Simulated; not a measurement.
```
BaPtAu in the AlB2 type: phonon-mediated transition temperature
1.0
     4.58618    0.00000    0.00000
    -2.29309    3.97175    0.00000
     0.00000    0.00000    4.30574
Ba Au Pt
1 1 1
Direct
  0.00000 0.00000 0.00000
  0.33333 0.66667 0.50000
  0.66667 0.33333 0.50000
# method: DFT PBEsol, scalar-relativistic, plane waves, PAW; PAW set soft_1
# program: unnamed code
# settings of one run: cutoff 420 eV, 6×6×6 k-mesh, Methfessel-Paxton occupations, smearing width 0.2 eV, 8×8×8 scattering mesh, 3×3×2 q-mesh, PAW set soft 1
# cost: 9 runs, 14 min in all on 4 threads of Intel Xeon Platinum 8259CL at 2.50GHz (Skylake/Cascade Lake), shared host (the runs of this entry)
# notes: The structure was built from a prototype and need not be the compound’s stable phase. In doubt: the program doubts the meshes or the phonons of the coupling sums (in some of the runs), which bears on λ, Tc and transport values. The program’s warnings: vibrations at or below zero. The resistivity is not converged: the component that moves most changes by 84 % between the two finest meshes at 300 K. No spin–orbit coupling, which matters for Au and Pt. The structure is a hand-built model. By the run’s own test λ is not converged in the fine mesh: it moves by 9 % between the two finest. The run’s transport test calls it not converged in the mesh; [rest of the remark cut]
# meshes: q 3×3×2, k 6×6×6, scattering 8×8×8
# coupling constant λ: 0.259
# log mean phonon energy ħω_log: 7.11 meV
# Allen–Dynes Tc at μ* = 0.1: 0.00744 K
```

[Logs are printed without paths, hosts, clocks, repeated set-up lines and the standing remarks that a program may print on its own settings, such as how far it seeks lower states.]

[Hosts, paths, dates, database ids (printed as entryN), source tags and the programs' standing remarks are cut or masked in the printed files.]
